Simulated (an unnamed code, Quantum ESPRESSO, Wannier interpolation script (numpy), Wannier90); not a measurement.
# Berry curvature and Hall response of free-standing square V monolayer, spacing 2.841 A, part 2 of 3

Wanted: a Wannier model of free-standing square V monolayer, spacing 2.841 A with spin–orbit coupling, checked against the run, and its Hall response.

Quantum ESPRESSO and Wannier90; PBEsol, plane waves, spinors with spin–orbit coupling; Wannier interpolation.

So far. Step 2 (Self-consistent run): The run ends ferromagnetic, in the typed pattern.

**7. Check of the interpolation**

Level of this step: PBEsol plane-wave DFT on spinors with spin-orbit coupling, PseudoDojo norm-conserving fully relativistic potentials; Wannier interpolation (Wannier90).

Before any sum the model is held against the path.

w.win reads:

```
(the same file with)
geninterp = true
```

The run is started by

```bash
OMP_NUM_THREADS=1 postw90.x w > geninterp.out
```

Log:

```text
[excerpt: banners, tables of k-points and intermediate centres left out]
                                    SYSTEM
                                    ------
                              Lattice Vectors (Ang)
                    a_1     2.841000   0.000000   0.000000
                    a_2     0.000000   2.841000   0.000000
                    a_3     0.000000   0.000000  14.000000
                   Unit Cell Volume:     112.99793  (Ang^3)
                        Reciprocal-Space Vectors (Ang^-1)
                    b_1     2.211610   0.000000   0.000000
                    b_2     0.000000   2.211610   0.000000
                    b_3     0.000000   0.000000   0.448799
 *----------------------------------------------------------------------------*
 |   Site       Fractional Coordinate          Cartesian Coordinate (Ang)     |
 +----------------------------------------------------------------------------+
 | v    1   0.00000   0.00000   0.50000   |    0.00000   0.00000   7.00000    |
 *----------------------------------------------------------------------------*
 *-------------------------------- POSTW90 -----------------------------------*
 |  Number of Wannier Functions               :                18             |
 |  Number of electrons per state             :                 1             |
 |  Scissor shift applied to conduction bands :             0.000             |
 |  Number of valence bands                   :       not defined             |
 |  Fermi energy (eV)                         :             0.000             |
 |  Output verbosity (1=low, 5=high)          :                 1             |
 |  Timing Level (1=low, 5=high)              :                 1             |
 |  Optimisation (0=memory, 3=speed)          :                 3             |
[... cut ...]
 *----------------------------------------------------------------------------*
 *----------------------------------------------------------------------------*
 *------------------------Generic Band Interpolation--------------------------*
 |  Compute Properties at given k-points      :                 T             |
 |  Calculate band gradients                  :                 F             |
 |  Write data into a single file             :                 T             |
 *----------------------------------------------------------------------------*
 *---------------------------------- K-MESH ----------------------------------*
 +----------------------------------------------------------------------------+
 |                    Distance to Nearest-Neighbour Shells                    |
 |                    ------------------------------------                    |
 |          Shell             Distance (Ang^-1)          Multiplicity         |
 |          -----             -----------------          ------------         |
 +----------------------------------------------------------------------------+
 | The b-vectors are chosen automatically                                     |
 | The following shells are used:                       1,  2                 |
 +----------------------------------------------------------------------------+
 |                        Shell   # Nearest-Neighbours                        |
 |                        -----   --------------------                        |
 |                          1               4                                 |
 |                          2               2                                 |
 +----------------------------------------------------------------------------+
 | Completeness relation is fully satisfied [Eq. (B1), PRB 56, 12847 (1997)]  |
 +----------------------------------------------------------------------------+
 |                  b_k Vectors (Ang^-1) and Weights (Ang^2)                  |
 |                  ----------------------------------------                  |
 |            No.         b_k(x)      b_k(y)      b_k(z)        w_b           |
 |            ---        --------------------------------     --------        |
 +----------------------------------------------------------------------------+
 |                           b_k Directions (Ang^-1)                          |
 |                           -----------------------                          |
 |            No.           x           y           z                         |
 |            ---        --------------------------------                     |
 +----------------------------------------------------------------------------+
 Reading restart information from file w.chk :
 written on   at 22:24:29 ... done
 *---------------------------------------------------------------------------*
 |                      Generic Band Interpolation routines                  |
 *---------------------------------------------------------------------------*
 |                                All done.                                  |
 *---------------------------------------------------------------------------*
 All done: postw90 exiting
```

Wannier model against the run's bands. Electronic bands along the path, in eV, zero at the Fermi level; # counts the bands kept:

| point | #2 | #3 | #4 | #5 | #6 | #7 | #8 | #9 |
| --- | --- | --- | --- | --- | --- | --- | --- | --- |
| Γ | -3.12 | -2.24 | -1.20 | 0.05 | 0.39 | 0.41 | 0.47 | 1.21 |
| halfway | -1.89 | -1.61 | -1.04 | -0.80 | 0.48 | 0.69 | 0.93 | 1.17 |
| X | -1.57 | -0.38 | 0.16 | 0.22 | 0.44 | 0.56 | 0.59 | 1.71 |
| halfway | -1.28 | -0.73 | -0.33 | -0.14 | -0.08 | 1.07 | 1.72 | 2.21 |
| M | -0.99 | -0.97 | -0.87 | 0.04 | 1.43 | 1.50 | 1.52 | 3.09 |
| halfway | -1.00 | -0.96 | -0.95 | -0.52 | -0.31 | 0.30 | 1.30 | 1.67 |
| Γ | -3.12 | -2.24 | -1.20 | 0.05 | 0.39 | 0.41 | 0.47 | 1.21 |

The same for DFT:

| point | #2 | #3 | #4 | #5 | #6 | #7 | #8 | #9 |
| --- | --- | --- | --- | --- | --- | --- | --- | --- |
| Γ | -3.12 | -2.24 | -1.20 | 0.05 | 0.39 | 0.41 | 0.47 | 1.21 |
| X | -1.59 | -0.38 | 0.18 | 0.22 | 0.36 | 0.56 | 0.69 | 1.46 |
| M | -0.98 | -0.96 | -0.87 | 0.05 | 1.44 | 1.51 | 1.53 | 3.11 |
| Γ | -3.12 | -2.24 | -1.20 | 0.05 | 0.39 | 0.41 | 0.47 | 1.21 |

This step gave:

```
miss along the path near the Fermi energy, r.m.s.  : 0.033 eV
miss along the path near the Fermi energy, largest : 0.2466 eV
```

**8. Hall conductivity by postw90**

postw90 sums the same curvature point by point at zero temperature, here on a coarse mesh as a check of size and sign.

w.win reads:

```
(the same file with)
berry = true
berry_task = ahc
berry_kmesh = 55 55 1
berry_curv_adpt_kmesh = 3
berry_curv_adpt_kmesh_thresh = 50
fermi_energy_min = -2.4814
fermi_energy_max = -0.4814
fermi_energy_step = 0.1
```

The run is started by

```bash
OMP_NUM_THREADS=1 mpirun -n 2 postw90.x w > ahc.out
```

Log:

```text
[excerpt: banners, tables of k-points and intermediate centres left out]
                                    SYSTEM
                                    ------
                              Lattice Vectors (Ang)
                    a_1     2.841000   0.000000   0.000000
                    a_2     0.000000   2.841000   0.000000
                    a_3     0.000000   0.000000  14.000000
                   Unit Cell Volume:     112.99793  (Ang^3)
                        Reciprocal-Space Vectors (Ang^-1)
                    b_1     2.211610   0.000000   0.000000
                    b_2     0.000000   2.211610   0.000000
                    b_3     0.000000   0.000000   0.448799
 *----------------------------------------------------------------------------*
 |   Site       Fractional Coordinate          Cartesian Coordinate (Ang)     |
 +----------------------------------------------------------------------------+
 | v    1   0.00000   0.00000   0.50000   |    0.00000   0.00000   7.00000    |
 *----------------------------------------------------------------------------*
 *-------------------------------- POSTW90 -----------------------------------*
 |  Number of Wannier Functions               :                18             |
 |  Number of electrons per state             :                 1             |
 |  Scissor shift applied to conduction bands :             0.000             |
 |  Number of valence bands                   :       not defined             |
 |  Fermi energy     :      21 steps from   -2.481 to   -0.481 eV             |
 |  Output verbosity (1=low, 5=high)          :                 1             |
 |  Timing Level (1=low, 5=high)              :                 1             |
 |  Optimisation (0=memory, 3=speed)          :                 3             |
[... cut ...]
 ==========    -0.0000    -0.0000   -31.7141
 Fermi energy (ev):   -1.4814
  Points triggering refinement:    0( 0.00%)
 AHC (S/cm)       x          y          z
 ==========    -0.0000    -0.0000   -16.9517
 Fermi energy (ev):   -1.3814
  Points triggering refinement:    0( 0.00%)
 AHC (S/cm)       x          y          z
 ==========    -0.0000    -0.0000   -36.2740
 Fermi energy (ev):   -1.2814
  Points triggering refinement:    0( 0.00%)
 AHC (S/cm)       x          y          z
 ==========    -0.0000    -0.0000   -50.2229
 Fermi energy (ev):   -1.1814
  Points triggering refinement:    4( 0.13%)
 AHC (S/cm)       x          y          z
 ==========    -0.0000    -0.0000   -62.9277
 Fermi energy (ev):   -1.0814
  Points triggering refinement:   16( 0.53%)
 AHC (S/cm)       x          y          z
 ==========    -0.0000    -0.0000  -253.4361
 Fermi energy (ev):   -0.9814
  Points triggering refinement:   12( 0.40%)
 AHC (S/cm)       x          y          z
 ==========    -0.0000    -0.0000  -145.3810
 Fermi energy (ev):   -0.8814
  Points triggering refinement:    0( 0.00%)
 AHC (S/cm)       x          y          z
 ==========    -0.0000    -0.0000  -116.1335
 Fermi energy (ev):   -0.7814
  Points triggering refinement:    8( 0.26%)
 AHC (S/cm)       x          y          z
 ==========    -0.0000    -0.0000  -332.2650
 Fermi energy (ev):   -0.6814
  Points triggering refinement:    0( 0.00%)
 AHC (S/cm)       x          y          z
 ==========    -0.0000    -0.0000   -70.8501
 Fermi energy (ev):   -0.5814
  Points triggering refinement:    0( 0.00%)
 AHC (S/cm)       x          y          z
 ==========    -0.0000    -0.0000   -35.2305
 Fermi energy (ev):   -0.4814
  Points triggering refinement:    0( 0.00%)
 AHC (S/cm)       x          y          z
 ==========    -0.0000    -0.0000   -29.8314
 All done: postw90 exiting
```

T = 0 K, mesh [55, 55, 1]. Table of anomalous Hall conductivity, xy by shift of the Fermi energy, zero at the Fermi energy typed for the model:

| shift of the Fermi energy (eV) | anomalous Hall conductivity, xy (e²/h) |
| --- | --- |
| -1.000 | 0.349 |
| -0.900 | 0.22 |
| -0.800 | 0.106 |
| -0.700 | 0.071 |
| -0.600 | 0.062 |
| -0.500 | 0.091 |
| -0.400 | 0.27 |
| -0.300 | 0.148 |
| -0.200 | 0.021 |
| -0.100 | -0.115 |
| 0.000 | -0.061 |
| 0.100 | -0.131 |
| 0.200 | -0.181 |
| 0.300 | -0.227 |
| 0.400 | -0.916 |
| 0.500 | -0.525 |
| 0.600 | -0.42 |
| 0.700 | -1.20 |
| 0.800 | -0.256 |
| 0.900 | -0.127 |
| 1.000 | -0.108 |

The scan is centred on the Fermi energy typed for the model. At zero temperature and on this coarse mesh it is a rough check: at zero shift it gives -0.061 against -0.076 from the script's dense sum, whose Fermi energy is moved by -51 meV.

(Part 2 of 3 ends here.)

[Logs and program files are shortened in this print: banners, set-up blocks, solver, clock and traceback lines can be left out without a mark of their own.]

[Logs are printed without paths, hosts, clocks, repeated set-up lines and the standing remarks that a program may print on its own settings, such as how far it seeks lower states.]

[Hosts, paths, dates, database ids (printed as entryN), source tags and the programs' standing remarks are cut or masked in the printed files.]

[Where a cell is said to come from a database of computed structures, the database is the Materials Project.]

[Lattice constants of own cells that a recipe calls measured were typed without a cited source.]

[This study's Quantum ESPRESSO runs used version 7.5.]
